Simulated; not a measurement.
Records of electronic-structure calculations.

### How much does Cr in Al(111), 2x2 scatter?

The cell holds 44 atoms: 43 Al and 1 Cr. Cell: a = 5.725 Å, b = 5.725 Å, c = 25.761 Å, α = 86.8°, β = 93.2°, γ = 120.0°. It derives from Al. Regions: lead, 24 atoms (24 Al); scattering region, 20 atoms (19 Al and 1 Cr). The structure is stacked along c, and the current runs across the ab planes.

- method: plane-wave DFT, PBE, PAW files, collinear spin; ballistic transport by layer matching (Landauer), zero bias; PAW set soft_1 (and 1 further level or step)
- program: unnamed code
- settings of one run: cutoff 420 eV, 5×5×1 k-mesh, Fermi-Dirac occupations, smearing width 0.1 eV, face Al(111), defect Cr, site substitutional, lateral cell 2x2, PAW set soft 1, starting moments on Cr, summing to 2.5 μB
- cost: 1 run, 15 min in all on 4 threads of Arm Neoverse V1, shared host (the runs of this entry)
- notes: The run is spin-polarised, with a total moment of 2.59 μB a cell (absolute 3.69). One magnetic start was tried, and the two spins conduct in parallel without mixing.
- share of channels that pass, rigid: 0.630
- area resistance, rigid: 0.365 fΩ m²
- resistivity per at.% from the area resistance, times 3/4, rigid: 4.68 µΩ cm

The plane of defects adds 0.36 fΩ m². Scaled to one atomic per cent that is 6.2 µΩ cm as it stands and 4.7 with the factor 3/4 for isotropic scattering on a spherical Fermi surface; with the reflection in place of the resistance taken as linear in the density it would be 3.0. These are rough estimates of the dilute value, not bounds. One Cr in each 2x2 cell reflects 37 % of the lead's channels.

[Hosts, paths, dates, database ids (printed as entryN), source tags and the programs' standing remarks are cut or masked in the printed files.]
